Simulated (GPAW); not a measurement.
**Screening of a field by alpha-In2S3 ferroelectric layer monolayer**

Aim: the dipole that a field along the normal induces in alpha-In2S3 ferroelectric layer monolayer.

Calculated with GPAW 26.7.0; GPAW, PAW setups; layer in a repeated cell with vacuum, relaxation of atoms and in-plane cell, in the first sound run; inputs show where later runs differ.

Report form: the programs' logs are mostly left out.

## Step 1: The starting structure

The cell holds 5 atoms: 3 S and 2 In. Cell: a = 3.940 Å, b = 3.940 Å, c = 20.625 Å, α = 90.0°, β = 90.0°, γ = 120.0°. Vacuum lies along c.

## Step 2: Relaxing the atoms

The atoms are relaxed first, since the surface dipole, and with it the work function, follows the positions of the outer layers.

Contents of run.py:

```python
import json
import numpy as np
from ase import Atoms
from ase.filters import FrechetCellFilter
from ase.optimize import BFGS
from gpaw import GPAW, PW

slab = Atoms(
    ['S', 'In', 'S', 'In', 'S'],
    positions=[
        [0.00000, 0.00000, 7.00000],
        [-0.00000, 2.27476, 8.23837],
        [-0.00000, 2.27476, 10.70837],
        [1.97000, 1.13738, 12.37507],
        [0.00000, 0.00000, 13.62507]],
    cell=[[3.94, 0.0, 0.0], [-1.97, 3.41214, 0.0], [0.0, 0.0, 20.6251]],
    pbc=[True, True, True])

slab.calc = GPAW(mode=PW(600), xc='PBE', kpts={'size': (9, 9, 1), 'gamma': True},
                 occupations={'name': 'fermi-dirac', 'width': 0.05}, nbands='160%',
                 convergence={'density': 1e-05}, maxiter=200,
                 symmetry={'tolerance': 1e-3}, txt='slab.txt')
result = {}
# The in-plane cell is free; stress needs a cell that repeats along all three vectors
path = []
opt = BFGS(FrechetCellFilter(slab, mask=[1, 1, 0, 0, 0, 1]), maxstep=0.2)
opt.attach(lambda: path.append((slab.get_potential_energy(), slab.positions.tolist(), slab.get_forces().tolist())))
result['relaxed'] = bool(opt.run(fmax=0.02, steps=45))
result['path'] = path
result['cell'] = slab.cell.tolist()
print('in-plane lattice', slab.cell.cellpar().round(4)[[0, 1, 5]])
energy = slab.get_potential_energy()
fermi = slab.calc.get_fermi_level()
v = slab.calc.get_electrostatic_potential().mean((0, 1)) - fermi
n = slab.calc.get_pseudo_density().mean((0, 1))
L = slab.cell[2, 2]
z = np.arange(len(v)) * L / len(v)
low, high = slab.positions[:, 2].min(), slab.positions[:, 2].max()
below, above = np.interp([low - 4.8, high + 4.8], z, v)
slopes = [np.interp(x, z, np.gradient(v, z)) for x in (low - 4.8, high + 4.8)]
eps = np.array([[slab.calc.get_eigenvalues(k, s) for k in range(len(slab.calc.get_ibz_k_points()))]
                for s in range(slab.calc.get_number_of_spins())]) - fermi
top, bottom = eps[eps < 0].max(), eps[eps > 0].min()
dipole = slab.get_dipole_moment()[2]
print(f'energy {energy:.4f} eV, Fermi level {fermi:.4f} eV, dipole {dipole:.5f} e A')
print(f'potential 4.8 A off the faces, from the Fermi level: lower {below:.4f} eV, upper {above:.4f} eV')
print(f'slope of the potential there: lower {slopes[0]:.5f}, upper {slopes[1]:.5f} eV/A')
print(f'nearest levels on the mesh: {top:.4f} and {bottom:.4f} eV')
print('magnetic moment', round(slab.get_magnetic_moment(), 3))
result.update(energy=energy, fermi=fermi, dipole=dipole, below=below, above=above, slopes=slopes, edges=[top, bottom],
              z=z.tolist(), v=v.tolist(), n=n.tolist(), positions=slab.positions.tolist(),
              forces=slab.get_forces(apply_constraint=False).tolist(), moments=slab.get_magnetic_moments().tolist())
json.dump(result, open('result.json', 'w'))
```

On the command line:

```console
> OMP_NUM_THREADS=1 OPENBLAS_NUM_THREADS=1 python run.py
```

It took 19 min on 1 thread of Arm Neoverse V1, shared host; peak memory 0.49 GiB.

Numbers from this step:

```yaml
dipole_along_the_normal: -0.1723 e·Å
levels_nearest_the_fermi_level_on_the_mesh: -0.6672, 0.5282 eV from the Fermi level
```

Table of electrostatic potential energy of an electron (without an applied field's), less the Fermi level, planar mean by z:

```csv
z (Å),"electrostatic potential energy of an electron (without an applied field's), less the Fermi level, planar mean (eV)"
0.0,5.68
0.5,5.63
1.0,5.57
1.5,5.51
2.0,5.46
2.5,5.40
3.0,5.34
3.5,5.29
4.0,5.23
4.5,5.16
5.0,5.07
5.5,4.84
6.0,3.95
6.5,0.117
7.0,-11.0
7.5,-9.63
8.0,-11.9
8.5,-11.8
9.0,-2.06
9.5,2.27
10.0,1.26
10.5,-7.75
11.0,-5.91
11.5,-1.83
12.0,-8.94
12.5,-11.6
13.0,-6.47
13.5,-11.4
14.0,-1.18
14.5,4.61
15.0,5.94
15.5,6.18
16.0,6.19
16.5,6.15
17.0,6.09
17.5,6.04
18.0,5.98
18.5,5.92
19.0,5.87
19.5,5.81
20.0,5.75
20.5,5.70
```

Table of pseudo valence density, planar mean by z:

```csv
z (Å),"pseudo valence density, planar mean (e/Å³)"
3,5.2e-6
4,1.1e-4
5,0.00249
6,0.0561
7,0.292
8,0.784
9,0.190
10,0.196
11,0.328
12,0.641
13,0.444
14,0.255
15,0.0203
16,9.3e-4
17,4.6e-5
```

The relaxation lowered the energy of the cell by 0.0744 eV (energies extrapolated to zero smearing; the optimiser's log prints free energies). The largest force left on a free atom is 0.013 eV/Å.

## Step 3: The slab's potential

With the geometry fixed, the planar mean of the potential gives the vacuum level on each side.

This step: GPAW, PAW setups; slab in vacuum (GPAW 26.7.0).

The cell differs from the one that the last finished run ended in (c 20.625 → 20.383 Å).

Edit run.py of step 2 so:

```diff
@@ -3,4 +3,2 @@
 from ase import Atoms
-from ase.filters import FrechetCellFilter
-from ase.optimize import BFGS
 from gpaw import GPAW, PW
@@ -11,22 +9,15 @@
         [0.00000, 0.00000, 7.00000],
-        [-0.00000, 2.27476, 8.23837],
-        [-0.00000, 2.27476, 10.70837],
-        [1.97000, 1.13738, 12.37507],
-        [0.00000, 0.00000, 13.62507]],
-    cell=[[3.94, 0.0, 0.0], [-1.97, 3.41214, 0.0], [0.0, 0.0, 20.6251]],
-    pbc=[True, True, True])
+        [-0.00000, 2.26430, 8.14287],
+        [-0.00000, 2.26430, 10.55249],
+        [1.96095, 1.13215, 12.17722],
+        [0.00000, 0.00000, 13.38311]],
+    cell=[[3.92189, 0.0, 0.0], [-1.96095, 3.39646, 0.0], [0.0, 0.0, 20.3831]],
+    pbc=[True, True, False])
 
-slab.calc = GPAW(mode=PW(600), xc='PBE', kpts={'size': (9, 9, 1), 'gamma': True},
+slab.calc = GPAW(mode=PW(400), xc='PBE', kpts={'size': (9, 9, 1), 'gamma': True},
                  occupations={'name': 'fermi-dirac', 'width': 0.05}, nbands='160%',
                  convergence={'density': 1e-05}, maxiter=200,
+                 poissonsolver={'dipolelayer': 'xy'},
                  symmetry={'tolerance': 1e-3}, txt='slab.txt')
 result = {}
-# The in-plane cell is free; stress needs a cell that repeats along all three vectors
-path = []
-opt = BFGS(FrechetCellFilter(slab, mask=[1, 1, 0, 0, 0, 1]), maxstep=0.2)
-opt.attach(lambda: path.append((slab.get_potential_energy(), slab.positions.tolist(), slab.get_forces().tolist())))
-result['relaxed'] = bool(opt.run(fmax=0.02, steps=45))
-result['path'] = path
-result['cell'] = slab.cell.tolist()
-print('in-plane lattice', slab.cell.cellpar().round(4)[[0, 1, 5]])
 energy = slab.get_potential_energy()
```

Run time: 49 s. Hardware: 1 thread; peak memory 0.23 GiB.

Numbers from this step:

```
dipole along the normal                    : -0.1072 e·Å
levels nearest the Fermi level on the mesh : -0.6440, 0.5061 eV from the Fermi level
upper work function                        : 6.410 eV
lower work function                        : 4.956 eV
upper ionisation energy                    : 7.054 eV
```

The electrostatic potential energy of an electron (without an applied field's), less the Fermi level, planar mean oscillates, so the rows of the table below give means over windows of 1.7 Å about each position, cut where the curve ends. Its maxima inside the range that stand out by 2 % of the span (Å: eV): 7.5: -8.76, 9.6: 2.63, 11.3: -1.61, 12.8: -6.37, 19.2: 6.41. Its minima: 7.0: -13.1, 8.1: -14.0, 10.5: -10.1, 12.2: -12.8, 13.4: -11.4.

Table of electrostatic potential energy of an electron (without an applied field's), less the Fermi level, planar mean by z; means over each step:

```csv
z (Å),"electrostatic potential energy of an electron (without an applied field's), less the Fermi level, planar mean (eV)"
0.85,5.04
2.55,4.96
4.25,4.94
5.95,1.64
7.65,-11.5
9.35,-0.505
11.05,-5.58
12.75,-9.68
14.45,3.26
16.15,6.39
17.85,6.41
19.55,6.37
```

The pseudo valence density, planar mean by z:

z (Å), pseudo valence density, planar mean (e/Å³) and a bar:
```
     0.00       0.00 
     0.64       0.00 
     1.06       0.00 
     1.70       0.00 
     2.12       0.00 
     2.76       0.00 
     3.18       0.00 
     3.82       0.00 
     4.46       0.00 
     4.88       0.00 
     5.52       0.02 #
     5.95       0.07 ##
     6.58       0.28 #########
     7.01       0.30 ##########
     7.64       0.53 #################
     8.28       0.93 ##############################
     8.71       0.28 #########
     9.34       0.10 ###
     9.77       0.17 #####
    10.40       0.28 #########
    10.83       0.33 ##########
    11.47       0.28 #########
    11.89       0.68 ######################
    12.53       0.66 #####################
    13.16       0.37 ############
    13.59       0.29 #########
    14.23       0.13 ####
    14.65       0.04 #
    15.29       0.01 
    15.71       0.00 
    16.35       0.00 
    16.99       0.00 
    17.41       0.00 
    18.05       0.00 
    18.47       0.00 
    19.11       0.00 
    19.53       0.00 
    20.17       0.00
```

The layer is gapped, so the Fermi level lies somewhere inside the gap, set by smearing and numerics, and these work functions are no property of the material; the band edges below the vacuum level are. The potential is flat to 1.2e-4 eV/Å where it is read, so the vacuum is wide enough.

## Step 4: In a field

A uniform field along the normal polarises the slab; the atoms stay fixed, so this is the electronic response alone.

Edit run.py of step 3 so:

```diff
@@ -4,2 +4,3 @@
 from gpaw import GPAW, PW
+from gpaw.external import ConstantElectricField
 
@@ -20,2 +21,3 @@
                  poissonsolver={'dipolelayer': 'xy'},
+                 external=ConstantElectricField(-0.2, [0, 0, 1]),
                  symmetry={'tolerance': 1e-3}, txt='slab.txt')
```

The job ended after 2.2 min (1 thread; peak memory 0.37 GiB).

This step gave:

| Item | Value |
| --- | --- |
| dipole along the normal | -0.2216 e·Å |
| levels nearest the Fermi level on the mesh | -0.6817, 0.5437 eV from the Fermi level |
| potential below the slab, the applied field's own ramp left out | 4.179 eV from the Fermi level |
| potential above the slab, the applied field's own ramp left out | 7.190 eV from the Fermi level |

The electrostatic potential energy of an electron (without an applied field's), less the Fermi level, planar mean oscillates, so the rows of the table below give means over windows of 1 Å about each position, cut where the curve ends. Its maxima inside the range that stand out by 2 % of the span (Å: eV): 7.5: -9.24, 9.6: 2.49, 11.3: -1.41, 12.8: -5.89, 18.8: 7.19. Its minima: 7.0: -13.7, 8.1: -14.4, 10.5: -10.0, 12.2: -12.4, 13.4: -10.8.

Table of electrostatic potential energy of an electron (without an applied field's), less the Fermi level, planar mean by z; means over each step:

```csv
z (Å),"electrostatic potential energy of an electron (without an applied field's), less the Fermi level, planar mean (eV)"
0,4.74
1,4.18
2,4.18
3,4.18
4,4.17
5,4.08
6,1.89
7,-10.1
8,-12.0
9,-1.53
10,-1.79
11,-4.78
12,-9.00
13,-8.13
14,0.562
15,6.81
16,7.17
17,7.19
18,7.19
19,7.19
20,7.00
```

The dipole is now -0.222 e Å, against -0.11 in the run without a field.

## Step 5: Field on

Edit run.py of step 4 so:

```diff
@@ -21,3 +21,3 @@
                  poissonsolver={'dipolelayer': 'xy'},
-                 external=ConstantElectricField(-0.2, [0, 0, 1]),
+                 external=ConstantElectricField(-0.1, [0, 0, 1]),
                  symmetry={'tolerance': 1e-3}, txt='slab.txt')
```

Wall time 2.2 min (1 thread); peak memory 0.37 GiB.

Numbers from this step:

```yaml
dipole_along_the_normal: -0.1643 e·Å
levels_nearest_the_fermi_level_on_the_mesh: -0.6640, 0.5251 eV from the Fermi level
potential_below_the_slab_the_applied_field_s_own_ramp_left_out: 4.567 eV from the Fermi level
potential_above_the_slab_the_applied_field_s_own_ramp_left_out: 6.799 eV from the Fermi level
```

The electrostatic potential energy of an electron (without an applied field's), less the Fermi level, planar mean by z:

```csv
z (Å),"electrostatic potential energy of an electron (without an applied field's), less the Fermi level, planar mean (eV)"
0.0,5.68
0.5,4.57
1.0,4.57
1.5,4.57
2.0,4.57
2.5,4.57
3.0,4.57
3.5,4.57
4.0,4.56
4.5,4.55
5.0,4.49
5.5,4.23
6.0,2.94
6.5,-2.59
7.0,-13.3
7.5,-9.10
8.0,-13.7
8.5,-9.14
9.0,-0.426
9.5,2.51
10.0,-0.376
10.5,-9.94
11.0,-3.50
11.5,-2.76
12.0,-11.2
12.5,-9.42
13.0,-7.11
13.5,-9.54
14.0,1.61
14.5,5.63
15.0,6.55
15.5,6.74
16.0,6.79
16.5,6.80
17.0,6.80
17.5,6.80
18.0,6.80
18.5,6.80
19.0,6.80
19.5,6.80
20.0,6.72
```

The dipole is now -0.164 e Å, against -0.11 in the run without a field.

## Step 6: Field on

Edit run.py of step 5 so:

```diff
@@ -21,3 +21,3 @@
                  poissonsolver={'dipolelayer': 'xy'},
-                 external=ConstantElectricField(-0.1, [0, 0, 1]),
+                 external=ConstantElectricField(-0.05, [0, 0, 1]),
                  symmetry={'tolerance': 1e-3}, txt='slab.txt')
```

Elapsed: 2.2 min, on 1 thread; peak memory 0.37 GiB.

Table of electrostatic potential energy of an electron (without an applied field's), less the Fermi level, planar mean by z:

z (Å), electrostatic potential energy of an electron (without an applied field's), less the Fermi level, planar mean (eV) and a bar from the least value:
```
      0.0        5.7 #############################
      0.5        4.8 ###########################
      1.0        4.8 ###########################
      1.5        4.8 ###########################
      2.0        4.8 ###########################
      2.5        4.8 ###########################
      3.0        4.8 ###########################
      3.5        4.8 ###########################
      4.0        4.8 ###########################
      4.5        4.7 ###########################
      5.0        4.7 ###########################
      5.5        4.4 ###########################
      6.0        3.1 #########################
      6.5       -2.4 #################
      7.0      -13.1 #
      7.5       -9.0 #######
      8.0      -13.6 
      8.5       -9.1 #######
      9.0       -0.4 ####################
      9.5        2.5 ########################
     10.0       -0.4 ####################
     10.5       -9.9 #####
     11.0       -3.5 ###############
     11.5       -2.8 ################
     12.0      -11.3 ###
     12.5       -9.5 ######
     13.0       -7.2 #########
     13.5       -9.7 ######
     14.0        1.4 ######################
     14.5        5.5 ############################
     15.0        6.4 ##############################
     15.5        6.6 ##############################
     16.0        6.6 ##############################
     16.5        6.6 ##############################
     17.0        6.6 ##############################
     17.5        6.6 ##############################
     18.0        6.6 ##############################
     18.5        6.6 ##############################
     19.0        6.6 ##############################
     19.5        6.6 ##############################
     20.0        6.5 ##############################
```

## Step 7: In a field

Edit run.py of step 6 so:

```diff
@@ -21,3 +21,3 @@
                  poissonsolver={'dipolelayer': 'xy'},
-                 external=ConstantElectricField(-0.05, [0, 0, 1]),
+                 external=ConstantElectricField(0.05, [0, 0, 1]),
                  symmetry={'tolerance': 1e-3}, txt='slab.txt')
```

Wall time 2.1 min (1 thread); peak memory 0.37 GiB.

The electrostatic potential energy of an electron (without an applied field's), less the Fermi level, planar mean oscillates, so the rows of the table below give means over windows of 1.7 Å about each position, cut where the curve ends. Its maxima inside the range that stand out by 2 % of the span (Å: eV): 7.5: -8.64, 9.6: 2.66, 11.3: -1.66, 12.8: -6.49. Its minima: 7.0: -12.9, 8.1: -13.9, 10.5: -10.1, 12.2: -12.9, 13.4: -11.5.

The electrostatic potential energy of an electron (without an applied field's), less the Fermi level, planar mean by z; means over each step:

```csv
z (Å),"electrostatic potential energy of an electron (without an applied field's), less the Fermi level, planar mean (eV)"
0.85,5.21
2.55,5.15
4.25,5.13
5.95,1.82
7.65,-11.3
9.35,-0.463
11.05,-5.62
12.75,-9.80
14.45,3.08
16.15,6.20
17.85,6.22
19.55,6.18
```

## Step 8: Field on

Edit run.py of step 7 so:

```diff
@@ -21,3 +21,3 @@
                  poissonsolver={'dipolelayer': 'xy'},
-                 external=ConstantElectricField(0.05, [0, 0, 1]),
+                 external=ConstantElectricField(0.1, [0, 0, 1]),
                  symmetry={'tolerance': 1e-3}, txt='slab.txt')
```

Elapsed: 2.1 min, on 1 thread; peak memory 0.37 GiB.

The electrostatic potential energy of an electron (without an applied field's), less the Fermi level, planar mean oscillates, so the rows of the table below give means over windows of 1.7 Å about each position, cut where the curve ends. Its maxima inside the range that stand out by 2 % of the span (Å: eV): 7.5: -8.52, 9.6: 2.69, 11.3: -1.71, 12.8: -6.61. Its minima: 7.0: -12.8, 8.1: -13.8, 10.5: -10.1, 12.2: -13.0, 13.4: -11.7.

Table of electrostatic potential energy of an electron (without an applied field's), less the Fermi level, planar mean by z; means over each step:

```csv
z (Å),"electrostatic potential energy of an electron (without an applied field's), less the Fermi level, planar mean (eV)"
0.85,5.38
2.55,5.35
4.25,5.33
5.95,2.00
7.65,-11.2
9.35,-0.423
11.05,-5.66
12.75,-9.91
14.45,2.91
16.15,6.00
17.85,6.02
19.55,6.00
```

The dipole is now -0.0496 e Å, against -0.11 in the run without a field.

(Continued in part 2 of 2.)

[Logs are printed without paths, hosts, clocks, repeated set-up lines and the standing remarks that a program may print on its own settings, such as how far it seeks lower states.]

[Hosts, paths, dates, database ids (printed as entryN), source tags and the programs' standing remarks are cut or masked in the printed files.]
